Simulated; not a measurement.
# Offsets and T(E) for GaN/AlN, part 5 of 5

Aim: the band alignment of GaN/AlN and what a thin layer of the second crystal passes. The lead is GaN zinc blende(001) and the layer set into it AlN zinc blende(001), on a common net of side 3.111 Å (-3.3 % and +0.0 % against typed lattice constants near PBE's). Layer spacings come from each crystal relaxed along the normal on that net, and the joins take bond lengths estimated from both crystals. The first steps treat the bulk crystals alone. PBEsol has lattice constants of its own, so the true strain differs. A measured valence offset exists (0.60 eV, GaN higher) and is compared at the end.

PBEsol DFT, plane waves, PAW files (the session's first sound run).

So far. Step 14 (Relaxation): The largest force component on a free atom ends at 0.0044 eV/Å. Step 15 (T(E) with relaxed joins, stack GaN 16 / AlN 12, barrier …): At the listed wavevectors the lead's channels close after +0.04 eV and open again at +1.86 eV (grid energies). At +2.06 eV, 0.2 eV over the upper of these grid energies, the mean transmission is 0.0042, and at -0.16 eV it is 0.0025. In the worse lead the potential repeats within 0.2 meV, which the program lets pass.

**16. Band offsets on the relaxed joins**

This step: Band offsets by the line-up of averaged potentials, PBEsol DFT, plane waves, PAW files.

The spacings at the joins set the interface dipole, so the alignment is repeated on the relaxed stack.

The input, align.yaml:

```yaml
offset:
  left: { bulk: { run: GaN.run }, window: [6.308, 10.91], period: 2.301 }
  right: { bulk: { run: AlN.run }, window: [22.198, 26.551], period: 2.1766 }
  interface: { run: relaxed.run, axis: 3 }
```

Launch:

```sh
dft align-bands align.yaml -- --threads 8 --pin off
```

Numbers of over 12 decimals in the logs are rounded to 6 here.

Log:

```text
valence offset -0.850 eV, conduction offset +0.526 eV (right less left)
[...]
line-up +0.3020 eV
```

Wall time 0.12 s (8 threads of Arm Neoverse N1, shared host).

Numbers from this step:

| Property | Result |
| --- | --- |
| valence-band offset | -0.8504 eV |
| conduction-band offset | 0.5259 eV |
| line-up of the mean potentials | 0.3020 eV |
| climb of the potential across the left window | -6.78e-5 eV |
| climb of the potential across the right window | -0.001094 eV |

The valence offset is -0.85 eV. Inside the windows the averaged potential varies by 0.0023 eV at most, within the program's limit of 0.03 eV. By hand: the valence edge lies +4.652 eV from the mean potential in the first crystal and +3.499 eV in the second, and the means differ by +0.302 eV across the join, so the offset is (+3.499) − (+4.652) + (+0.302) = -0.850 eV.

**17. A check of the settings**

This step: PBEsol DFT, plane waves, PAW files; ballistic transmission by layer matching, the first crystal as both leads; changed: accuracy = "low".

System of this step: GaN (16) / AlN (2). The cell holds 18 atoms: 8 Ga, 9 N and 1 Al. Cell: a = 3.111 Å, b = 3.111 Å, c = 20.702 Å, α = 85.7°, β = 85.7°, γ = 90.0°. Regions: 0: GaN, 16 atoms (8 Ga and 8 N); 1: AlN, 2 atoms (1 Al and 1 N). The structure's axis is c.

This run repeats an earlier one, its twin (the barrier run, GaN 16 / AlN 2), with one setting changed (accuracy; files written aside). It is meant to test how the run responds. Where the input is shown as a difference, that is against the step before, not the twin.

The input, input.yaml:

```yaml
crystal:
  lattice:
    - [3.111, 0.0, 0.0]
    - [0.0, 3.111, 0.0]
    - [1.5555, 1.5555, 20.5852240938]
  atoms:
    - { symbol: Ga, position: [0.0, 0.0, 0.0] }
    - { symbol: "N", position: [0.4720550799, -0.0279449201, 0.0558898402] }
    - { symbol: Ga, position: [0.4441101598, 0.4441101598, 0.1117796805] }
    - { symbol: "N", position: [-0.0838347604, 0.4161652396, 0.1676695207] }
    - { symbol: Ga, position: [-0.1117796805, -0.1117796805, 0.2235593609] }
    - { symbol: "N", position: [0.3602753994, -0.1397246006, 0.2794492012] }
    - { symbol: Ga, position: [0.3323304793, 0.3323304793, 0.3353390414] }
    - { symbol: "N", position: [-0.1956144408, 0.3043855592, 0.3912288816] }
    - { symbol: Ga, position: [-0.2235593609, -0.2235593609, 0.4471187219] }
    - { symbol: "N", position: [0.2484957189, -0.2515042811, 0.5030085621] }
    - { symbol: Ga, position: [0.2205507988, 0.2205507988, 0.5588984023] }
    - { symbol: "N", position: [-0.3073941213, 0.1926058787, 0.6147882426] }
    - { symbol: Ga, position: [-0.3353390414, -0.3353390414, 0.6706780828] }
    - { symbol: "N", position: [0.1367160385, -0.3632839615, 0.726567923] }
    - { symbol: Ga, position: [0.1087711184, 0.1087711184, 0.7824577633] }
    - { symbol: "N", position: [-0.4191738018, 0.0808261982, 0.8383476035] }
    - { symbol: Al, position: [-0.4461618912, -0.4461618912, 0.8923237824] }
    - { symbol: "N", position: [0.0274038582, -0.4725961418, 0.9451922837] }
kpoints:
  mp_grid: { grid: [8, 8, 1] }
scf:
  occupations: { method: fixed }
  max_iter: 120
hamiltonian:
  xc: pbesol
output:
  eigenvalues: true
  transmission:
    leads: [[7, 9]]
    kpoints: [[0.0, 0.0]]
    e_range: [-1.5, 3.8]
    de: 0.07
  write_potential: true
  write_density: true
  volumetric_format: npy
accuracy: low
```

Launch:

```sh
dft run input.yaml --threads 8 --pin off --max-ram 16384MiB --backend cpu --events-out ev --progress --plain --runs-dir out
```

Log:

```text
[...]
Crystal: 18 atoms, lattice volume = 199.230 Å³
Basis set: ecut = 420 eV, 3913 PW (Γ)
Bands: 94, of which v1, the nominal top of the filled ones, is band 76 counted from 1 (75 counted from 0)
Symmetry: 1 space group operations
k-points: 34 of 64 (time reversal used)
[...]
SCF iter   1: F=—  HF=-33888.511964 eV  |F-HF|=—  |Δ(HF+E_count)|=         —  Δρ=1.19e-2  dr2=2.80e-1  ethr=1.77e-3  ⟨swp⟩=4.9  Hψ=10046  notcnv=0  defer=522
[...]
SCF iter   8: F=-33888.430904 eV  HF=-33888.430904 eV  |F-HF|=4.26e-9  |Δ(HF+E_count)|=   4.84e-9  Δρ=1.85e-6  dr2=3.90e-9  ethr=6.58e-11  ⟨swp⟩=11.5  Hψ=11193  notcnv=0
SCF 1 converged in 8 iterations: F = -33888.430904 eV  dr2 = 3.90e-9
[...]
transmission: 3 of 27 steps passed
transmission: 16 of 27 steps passed
transmission: 27 of 27 steps passed
SCF converged after 8 iterations
Free energy (F): -33888.430904 eV
[...]
Internal energy: -33888.430904 eV  (E = F + TS)
E sigma→0 (E₀):  -33888.430904 eV
Fermi energy:    9.718064 eV
[...]
--- Band table (eV; the first three rows and the last of 34) ---
  k-point 0: bands = [... 72 lower, 9.4056, 9.4612, 9.7167, 9.7181, 11.6393, 12.7277, 12.9126, 13.0487, ... 14 higher]
  k-point 1: bands = [... 72 lower, 9.2881, 9.3525, 9.4062, 9.6829, 12.5190, 13.1144, 13.3356, 13.6217, ... 14 higher]
  k-point 2: bands = [... 72 lower, 8.9802, 9.1729, 9.3635, 9.5538, 13.7579, 13.8311, 14.0186, 14.6170, ... 14 higher]
  k-point 33: bands = [... 72 lower, 6.6961, 6.6969, 6.7872, 6.8033, 12.6909, 12.8820, 13.1044, 13.6355, ... 14 higher]
--- Transmission ---
  basis      : 89 plane waves across, 27 finite elements along
  points     : 1, as listed
[...]
channels       : 0.000000e0 a spin
[...]
slowest decay  : 0.1482 /Å at (0.0000, 0.0000)
  junction   : crystal 0 to crystal 0, 9.14 to 27.42 Å
    transmission   : 0.000000e0 a spin
[...]
```

It took 19 s on 8 threads; peak memory 1.2 GiB; 2.5 min of CPU time.

This number moved little. The energy agrees with the twin's within 2e-6 eV and the result to the printed digits, after as many cycles: the change makes no difference here.

**18. What came out**

```yaml
valence_band_offset_barrier_less_lead: -1.06 eV
conduction_band_offset_barrier_less_lead: 0.321 eV
valence_band_offset_relaxed_joins: -0.850 eV
conduction_band_offset_relaxed_joins: 0.526 eV
```

On joins as laid the valence offset is -1.06 eV and the conduction offset +0.32 eV. The second crystal's gap straddles the lead's (type I), so it is a barrier for electrons and for holes. Relaxing the joins moves the cell's gap from 2.08 to 2.09 eV. The offsets join the lowest edges, whatever their valley, so carriers of one wavevector can meet a higher barrier. On relaxed joins the offsets are -0.85 and +0.53 eV, of the same type. Experiment puts the valence edge of GaN 0.60 ± 0.24 eV above that of AlN (photoemission on the polar wurtzite face, quoted from earlier work; Band offsets of non-polar A-plane GaN/AlN and AlN/GaN heterostructures measured by X-ray photoemission spectroscopy, 2014). This run gives +0.85 eV, 0.25 eV over it. Strain and layer thickness needn't match the sample's. A semilocal functional narrows gaps, and that error enters the offsets. The transmission is the mean over the listed wavevectors alone, without spin-orbit coupling.

[Logs are printed without paths, hosts, clocks, repeated set-up lines and the standing remarks that a program may print on its own settings, such as how far it seeks lower states.]

[Hosts, paths, dates, database ids (printed as entryN), source tags and the programs' standing remarks are cut or masked in the printed files.]
